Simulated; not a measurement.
Entries from a set of simulations; values are calculated unless marked as measured.

### Core levels around H_O in MgO (Fm-3m)

The cell holds 64 atoms: 32 Mg, 31 O and 1 H. Its edges and angles: a = 8.409 Å, b = 8.409 Å, c = 8.409 Å, α = 90.0°, β = 90.0°, γ = 90.0°. It derives from MgO (space group Fm-3m). Nearest the centre at fractional (0.250, 0.500, 0.500): H31 at 0.61 Å, Mg57 at 2.15 Å, Mg28 at 2.16 Å, Mg27 at 2.16 Å, Mg19 at 2.16 Å, Mg12 at 2.17 Å, Mg25 at 2.17 Å, O61 at 2.93 Å.

- method: plane-wave PAW DFT, r2SCAN; core-level binding energies by total-energy differences with a full core hole, atom by atom
- program: unnamed code
- settings: cutoff 500 eV, 1×1×1 k-mesh, smearing width 0.01 eV, host energy dense -1249.17 eV/atom, host miss at planned k 0.00806625 eV/atom, planned k 1x1x1 Gamma-centred, labelled O_a: 38, Mg_b: 34, Mg_c: 56, O_d: 60, O_e: 15, Mg_f: 41, O_g: 22, PAW set soft 2, cell from the host's, relaxed in a run of its own
- cost: 1 run, 5.1 min in all on 4 threads of Arm Neoverse V2, shared host (the runs of this entry)
- notes: In doubt: the core-hole state may not be the lowest, which bears on core levels. The run is spin-polarised, with a total moment of 1.00 μB a cell (absolute 1.09). One k-point samples the zone, so gaps and level spacings can miss the band edges. The program’s warnings: locked moment state unchecked, net force over tolerance and stability check not made. Keep in mind: sampling at the zone centre alone can move energies of charged and open-shell states by tenths of an eV or more in cells of this size; the images are only 8.4 Å apart; r2SCAN makes the gap too small and tends to spread out bound carriers.
- shift of Mg 1s on Mg57, 2.2 Å from the centre: -0.49 eV
- shift of O 1s on O23, 4.2 Å from the centre: +0.18 eV
- shift of Mg 1s on Mg42, 3.6 Å from the centre: +0.04 eV
- shift of O 1s on O16, 3.0 Å from the centre: -0.03 eV

The largest shift is -0.49 eV, on Mg57: a lower binding energy, as for an atom that has gained charge or whose hole is screened by the defect's electrons. Total-energy differences hold the final-state screening. The far atom is only some ångströms off, so it stands for the bulk roughly; holes see their images.

[Hosts, paths, dates, database ids (printed as entryN), source tags and the programs' standing remarks are cut or masked in the printed files.]
